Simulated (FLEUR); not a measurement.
**Magnetic state of Ag/2 ML Fe on Ag(111), hcp site, 3 substrate layers from several starts**

Does Ag/2 ML Fe on Ag(111), hcp site, 3 substrate layers prefer parallel or opposed moments?

Program: FLEUR MaX-R8.1. Level of theory: PBE; all-electron FLAPW film, Dirac cores, scalar-relativistic bands. Results are calculated unless marked as measured.

**1. The structure**

The cell holds 6 atoms: 4 Ag and 2 Fe. Cell: a = 2.889 Å, b = 2.889 Å, c = 24.864 Å, α = 90.0°, β = 90.0°, γ = 120.0°. Pseudomorphic film on a typed substrate lattice, hard-sphere layer spacings, unrelaxed. Vacuum lies along c.

As a file:

```cif
data_structure
_symmetry_space_group_name_H-M 'P 1'
_symmetry_Int_Tables_number 1
_cell_length_a 2.8889
_cell_length_b 2.8889
_cell_length_c 24.8643
_cell_angle_alpha 90.000
_cell_angle_beta 90.000
_cell_angle_gamma 120.000
_cell_volume 179.71
loop_
_atom_site_label
_atom_site_type_symbol
_atom_site_fract_x
_atom_site_fract_y
_atom_site_fract_z
_atom_site_occupancy
Ag1 Ag 0.00000 0.00000 0.28153 1
Ag2 Ag 0.66667 0.33333 0.37639 1
Ag3 Ag 0.33333 0.66667 0.47126 1
Fe4 Fe 0.66667 0.33333 0.55688 1
Fe5 Fe 0.33333 0.66667 0.63285 1
Ag6 Ag 0.66667 0.33333 0.71847 1
```

**2. Start 1: ferro ++**

The parallel start is the test of whether parallel moments hold.

inpgen writes inp.xml from crystal.txt; cutoffs, mixing, functional, smearing and local orbitals are then set in the file. The k list default-1 (kpts.xml, not shown) is a Γ-centred 12×12×1 mesh; where the ranks do not divide the number of points, some are split in two of half the weight.

The input, inp.xml:

```
<?xml version="1.0" encoding="UTF-8" standalone="no"?>
<fleurInput fleurInputVersion="0.39">
   <comment>
      FeAg2
   </comment>
   <calculationSetup>
      <cutoffs Kmax="3.63" Gmax="10.9" GmaxXC="10.9" numbands="0"/>
      <scfLoop itmax="120" minDistance="0.00002" maxIterBroyd="15" imix="Anderson" alpha="0.03" precondParam="0.0" spinf="2.0" sdNocoIR="T"/>
      <coreElectrons ctail="T" frcor="F" kcrel="0" coretail_lmax="0"/>
      <xcFunctional name="pbe" relativisticCorrections="F"/>
      <magnetism jspins="2"/>
      <soc l_soc="F" theta="0.0" phi="0.0" spav="F"/>
      <expertModes spex="0" secvar="F"/>
      <geometryOptimization l_f="F" forcealpha="1.0" forcemix="BFGS" epsdisp="0.00001" epsforce="0.00001"/>
      <ldaU l_linMix="F" mixParam="0.05" spinf="1.0"/>
   </calculationSetup>
   <cell>
      <bzIntegration valenceElectrons="100.0" mode="hist" fermiSmearingEnergy="0.00293995">
         <kPointListSelection listName="default-1"/>
         <xi:include xmlns:xi="http://www.w3.org/2001/XInclude" href="kpts.xml"> </xi:include>
      </bzIntegration>
      <xi:include xmlns:xi="http://www.w3.org/2001/XInclude" href="sym.xml"> </xi:include>
      <filmLattice scale="1.0" dVac="26.51" dTilda="29.01">
         <bravaisMatrixFilm>
            <row-1>    5.4592016751835271    -0.0000005234163420</row-1>
            <row-2>   -2.7296003842937093     4.7278075968099076</row-2>
         </bravaisMatrixFilm>
         <vacuumEnergyParameters vacuum="1" spinUp="-.25" spinDown="-.25"/>
         <vacuumEnergyParameters vacuum="2" spinUp="-.25" spinDown="-.25"/>
      </filmLattice>
   </cell>
   <atomSpecies>
      <species name="Silver (Ag)" element="Ag" atomicNumber="47">
         <mtSphere radius="2.59" gridPoints="857" logIncrement="0.015"/>
         <atomicCutoffs lmax="10" lnonsphr="8"/>
         <electronConfig flipSpins="F">
            <coreConfig>(1s1/2) (2s1/2) (2p1/2) (2p3/2) (3s1/2) (3p1/2) (3p3/2) (4s1/2) (3d3/2) (3d5/2)</coreConfig>
            <valenceConfig>(4p1/2) (4p3/2) (5s1/2) (4d3/2) (4d5/2)</valenceConfig>
            <stateOccupation state="(5s1/2)" spinUp="0.500000" spinDown="0.500000"/>
         </electronConfig>
         <energyParameters s="5" p="5" d="4" f="4"/>
         <lo type="SCLO" l="1" n="4" eDeriv="0"/>
      </species>
      <species name="Iron (Fe) 2.801" element="Fe" atomicNumber="26">
         <mtSphere radius="2.26" gridPoints="747" logIncrement="0.016"/>
         <atomicCutoffs lmax="8" lnonsphr="6"/>
         <electronConfig flipSpins="F">
            <coreConfig>(1s1/2) (2s1/2) (2p1/2) (2p3/2)</coreConfig>
            <valenceConfig>(3s1/2) (3p1/2) (3p3/2) (4s1/2) (3d3/2) (3d5/2)</valenceConfig>
            <stateOccupation state="(3d3/2)" spinUp="1.4005" spinDown="0.9995"/>
            <stateOccupation state="(3d5/2)" spinUp="3.0" spinDown="0.6"/>
         </electronConfig>
         <energyParameters s="4" p="4" d="3" f="4"/>
         <lo type="SCLO" l="0" n="3" eDeriv="0"/>
         <lo type="SCLO" l="1" n="3" eDeriv="0"/>
      </species>
   </atomSpecies>
   <atomGroups>
      <atomGroup species="Silver (Ag)">
         <filmPos label="                   1">.0000000000 .0000000000 -10.2652973733</filmPos>
         <force calculate="T" relaxXYZ="TTT"/>
      </atomGroup>
      <atomGroup species="Silver (Ag)">
         <filmPos label="                   2">-1.000/3.000 1.000/3.000 -5.8078958055</filmPos>
         <force calculate="T" relaxXYZ="TTT"/>
      </atomGroup>
      <atomGroup species="Silver (Ag)">
         <filmPos label="                   3">1.000/3.000 -1.000/3.000 -1.3504942377</filmPos>
         <force calculate="T" relaxXYZ="TTT"/>
      </atomGroup>
      <atomGroup species="Iron (Fe) 2.801">
         <filmPos label="                   4">-1.000/3.000 1.000/3.000 2.6725144824</filmPos>
         <force calculate="T" relaxXYZ="TTT"/>
      </atomGroup>
      <atomGroup species="Iron (Fe) 2.801">
         <filmPos label="                   5">1.000/3.000 -1.000/3.000 6.2423356399</filmPos>
         <force calculate="T" relaxXYZ="TTT"/>
      </atomGroup>
      <atomGroup species="Silver (Ag)">
         <filmPos label="                   6">-1.000/3.000 1.000/3.000 10.2652973733</filmPos>
         <force calculate="T" relaxXYZ="TTT"/>
      </atomGroup>
   </atomGroups>
   <output dos="F" band="F" slice="F">
      <bandDOS minEnergy="-.5*Htr" maxEnergy="0.5*Htr" sigma="0.015" storeEVData="T"/>
      <plotting iplot="0" polar="F">
         <plot TwoD="T" vec1="  1.0  0.0  0.0" vec2="  0.0  1.0  0.0" vec3="  0.0  0.0  1.0" zero="  0.0  0.0 -0.5" file="plot"/>
      </plotting>
      <moessbauerParams electricFieldGradient="F" isomerShift="F" coreHyperfine="F" valenceHyperfine="F"/>
   </output>
</fleurInput>
```

The input, crystal.txt:

```
FeAg2
&input film=T cartesian=F /
2.88888511627  -0.00000027698  0.00000000000
-1.44444231826  2.50184803780  0.00000000000
0.00000000000  0.00000000000  1.00000000000
1.8897261246
1.0 1.0 1.0

6
47 0.00000000000  0.00000000000  -10.26529737325
47 0.66666666667  0.33333333333  -5.80789580548
47 0.33333333333  0.66666666667  -1.35049423771
26 0.66666666667  0.33333333333  2.67251448238 : 2.801
26 0.33333333333  0.66666666667  6.24233563993 : 2.801
47 0.66666666667  0.33333333333  10.26529737325

&kpt div1=12 div2=12 div3=1 gamma=T /
```

The run is started by

```bash
$ OMP_NUM_THREADS=1 inpgen -f crystal.txt > inpgen.log  # inp.xml is then edited as shown
$ OMP_NUM_THREADS=1 mpirun -n 4 fleur_MPI > fleur.log
```

The program printed:

```text
Welcome to FLEUR        (www.flapw.de)
      MaX-Release 8.1          (www.max-centre.eu)

 ========== k-point set info ==========
 Selected k-point list: default-1
 k-point list type: mesh
 0 x 0 x 0
 Number of k points: 20

 ------------Calculation Setup---------------------------
 Number of MPI-tasks      :            4
 Number of PE/node        :            4
 Number of OMP-threads    :            1
 k-points in parallel     :            4
 pe's per k-point         :            1
 No of k-point loops      :            5
 Eigenvalue solver        :       lapack
 Number of basis functions:          655
 Approximate size of matrices (H+S) per k-point:         0.013 GB
 --------------------------------------------------------
 Iteration:     1   Distance:      62.75794877 me/bohr^3
 Iteration:     2   Distance:     112.83678086 me/bohr^3
 Iteration:     3   Distance:      70.22135362 me/bohr^3
 Iteration:     4   Distance:      50.03852275 me/bohr^3
 Iteration:     5   Distance:      26.99369868 me/bohr^3
 Iteration:     6   Distance:      16.07622568 me/bohr^3
 Iteration:     7   Distance:      19.80255059 me/bohr^3
 Iteration:     8   Distance:      14.33023044 me/bohr^3
 Iteration:     9   Distance:       8.10050880 me/bohr^3
 Iteration:    10   Distance:       7.46225494 me/bohr^3
[... 34 iterations left out ...]
 Iteration:    45   Distance:       0.00070877 me/bohr^3
 Iteration:    46   Distance:       0.00052419 me/bohr^3
 Iteration:    47   Distance:       0.00082767 me/bohr^3
 Iteration:    48   Distance:       0.00036755 me/bohr^3
 Iteration:    49   Distance:       0.00013872 me/bohr^3
 Iteration:    50   Distance:       0.00019077 me/bohr^3
 Iteration:    51   Distance:       0.00008481 me/bohr^3
 Iteration:    52   Distance:       0.00008312 me/bohr^3
 Iteration:    53   Distance:       0.00004148 me/bohr^3
 Iteration:    54   Distance:       0.00001306 me/bohr^3

 ********************************************************************
 Run finished successfully
 Stop message:
   all done
 ********************************************************************

--- out.xml (last complete iteration) ---
<iteration numberForCurrentRun="   54" overallNumber="   54">
         [... left out ...]
         <bandgap value="0.0160427462" units="eV"/>
         <sumValenceSingleParticleEnergies value="-108.7379131740" units="Htr"/>
         <FermiEnergy value="-0.1537602535" units="Htr"/>
         <valenceDensity>
            <mtCharges spin="1">
               <mtCharge atomType="1" total="7.9573457" s="0.2228956" p="3.1147260" d="4.6067247" f="0.0095730"/>
               <mtCharge atomType="2" total="7.9934457" s="0.2198632" p="3.1525367" d="4.6033709" f="0.0131210"/>
               <mtCharge atomType="3" total="8.0288696" s="0.2305367" p="3.1723234" d="4.6052400" f="0.0152961"/>
               <mtCharge atomType="4" total="8.7002670" s="1.1632370" p="3.1141797" d="4.4137798" f="0.0069963"/>
               <mtCharge atomType="5" total="8.6992650" s="1.1620992" p="3.1119263" d="4.4161168" f="0.0070388"/>
               <mtCharge atomType="6" total="7.9921561" s="0.2336063" p="3.1318418" d="4.6104576" f="0.0118984"/>
            </mtCharges>
            <mtCharges spin="2">
               <mtCharge atomType="1" total="7.9586185" s="0.2238333" p="3.1137752" d="4.6080382" f="0.0095487"/>
               <mtCharge atomType="2" total="7.9959601" s="0.2230641" p="3.1505906" d="4.6046762" f="0.0130936"/>
               <mtCharge atomType="3" total="8.0194343" s="0.2466024" p="3.1836179" d="4.5712330" f="0.0135500"/>
               <mtCharge atomType="4" total="5.8805299" s="1.1618846" p="3.1293961" d="1.5819434" f="0.0058856"/>
               <mtCharge atomType="5" total="5.8822481" s="1.1620052" p="3.1269497" d="1.5860129" f="0.0058546"/>
               <mtCharge atomType="6" total="7.9855101" s="0.2525244" p="3.1354242" d="4.5843510" f="0.0099327"/>
            </mtCharges>
            <spinDependentCharge spin="1" total="52.8032235" interstitial="3.3508754" mtSpheres="49.3713491" vacuum1="0.0419108" vacuum2="0.0390881"/>
            <spinDependentCharge spin="2" total="47.1967767" interstitial="3.3997194" mtSpheres="43.7223010" vacuum1="0.0353544" vacuum2="0.0394019"/>
            <totalCharge value="100.0000002418"/>
         </valenceDensity>
         [... left out ...]
         <allElectronCharges>
            <spinDependentCharge spin="1" total="122.8032235" interstitial="3.3517555" mtSpheres="119.3704673" vacuum1="0.0419117" vacuum2="0.0390890"/>
            <spinDependentCharge spin="2" total="117.1967767" interstitial="3.4006016" mtSpheres="113.7214171" vacuum1="0.0353553" vacuum2="0.0394028"/>
            <totalCharge value="240.0000001981"/>
         </allElectronCharges>
         <magneticMomentsInMTSpheres units="muBohr">
            <globalMagMoment atomType="1" vec="0.00000   0.00000  -0.00127"/>
            <localMagMoment atomType="1" vec="0.00000   0.00000  -0.00127"/>
            <globalMagMoment atomType="2" vec="0.00000   0.00000  -0.00251"/>
            <localMagMoment atomType="2" vec="0.00000   0.00000  -0.00251"/>
            <globalMagMoment atomType="3" vec="0.00000   0.00000   0.00944"/>
            <localMagMoment atomType="3" vec="0.00000   0.00000   0.00944"/>
            <globalMagMoment atomType="4" vec="0.00000   0.00000   2.81974"/>
            <localMagMoment atomType="4" vec="0.00000   0.00000   2.81974"/>
            <globalMagMoment atomType="5" vec="0.00000   0.00000   2.81702"/>
            <localMagMoment atomType="5" vec="0.00000   0.00000   2.81702"/>
            <globalMagMoment atomType="6" vec="0.00000   0.00000   0.00665"/>
            <localMagMoment atomType="6" vec="0.00000   0.00000   0.00665"/>
         </magneticMomentsInMTSpheres>
         <moessbauerParams unitsHFF="kG" unitsIS="e/bohr^3" unitsEFG="Htr/bohr^2">
         </moessbauerParams>
         <totalEnergy value="   -23814.7596061944" units="Htr">
            <sumOfEigenvalues value="   -14306.4656901378">
               <coreElectrons value="-14197.7277769638"/>
               <valenceElectrons value="-108.7379131740"/>
            </sumOfEigenvalues>
            <densityCoulombPotentialIntegral value="-38217.5419694387"/>
            <densityEffectivePotentialIntegral value="-39142.7689904956"/>
            <chargeDenXCDenIntegral value="-709.8057034961"/>
            <FockExchangeEnergyValence value="0.0000000000"/>
            <FockExchangeEnergyCore value="0.0000000000"/>
            <atomTypeDependentContributions atomType="1">
               <electronNucleiInteractionDifferentMTs value="6439.4140009950"/>
               <MadelungTerm value="-6.8968036525"/>
            </atomTypeDependentContributions>
            <atomTypeDependentContributions atomType="2">
               <electronNucleiInteractionDifferentMTs value="6440.1229558126"/>
               <MadelungTerm value="-6.0224980342"/>
            </atomTypeDependentContributions>
            <atomTypeDependentContributions atomType="3">
               <electronNucleiInteractionDifferentMTs value="6440.6137387315"/>
               <MadelungTerm value="-5.4549110950"/>
            </atomTypeDependentContributions>
            <atomTypeDependentContributions atomType="4">
               <electronNucleiInteractionDifferentMTs value="1518.1527938482"/>
               <MadelungTerm value="-5.7463137804"/>
            </atomTypeDependentContributions>
            <atomTypeDependentContributions atomType="5">
               <electronNucleiInteractionDifferentMTs value="1518.1767197267"/>
               <MadelungTerm value="-5.7133497748"/>
            </atomTypeDependentContributions>
            <atomTypeDependentContributions atomType="6">
               <electronNucleiInteractionDifferentMTs value="6439.9901781721"/>
               <MadelungTerm value="-6.1819547137"/>
            </atomTypeDependentContributions>
            <tkbTimesEntropy value="0.0040075800"/>
            <freeEnergy value="-23814.7636137744"/>
            <extrapolationTo0K value="-23814.7616099844"/>
         </totalEnergy>
         <densityConvergence units="me/bohr^3">
            <chargeDensity spin="1" distance="0.0000066353"/>
            <chargeDensity spin="2" distance="0.0000093307"/>
            <overallChargeDensity distance="0.0000130628"/>
            <spinDensity distance="0.0000095676"/>
         </densityConvergence>
      </iteration>
```

Run time: 5.5 min. Hardware: 4 MPI ranks of Arm Neoverse V1, shared host; peak memory 0.59 GiB.

Spin moment in the muffin-tin sphere by atom:

```
atom  spin moment in the muffin-tin sphere (μB)
 Ag1                                       0.00
 Ag2                                       0.00
 Ag3                                       0.01
 Fe4                                       2.82
 Fe5                                       2.82
 Ag6                                       0.01
```

Numbers from this step:

- free energy: -648032.7311 eV
- program's band gap on this mesh (in a metal only a level spacing): 0.01604 eV
- magnetization: 5.606 μB
- final state: ferromagnetic

After 54 cycles the largest moment stands at 2.82 μB.

[end of part 1 of 3]

[Logs and program files are shortened in this print: banners, set-up blocks, solver, clock and traceback lines can be left out without a mark of their own.]

[Logs are printed without paths, hosts, clocks, repeated set-up lines and the standing remarks that a program may print on its own settings, such as how far it seeks lower states.]

[Hosts, paths, dates, database ids (printed as entryN), source tags and the programs' standing remarks are cut or masked in the printed files.]

[Where a cell is said to come from a database of computed structures, the database is the Materials Project.]
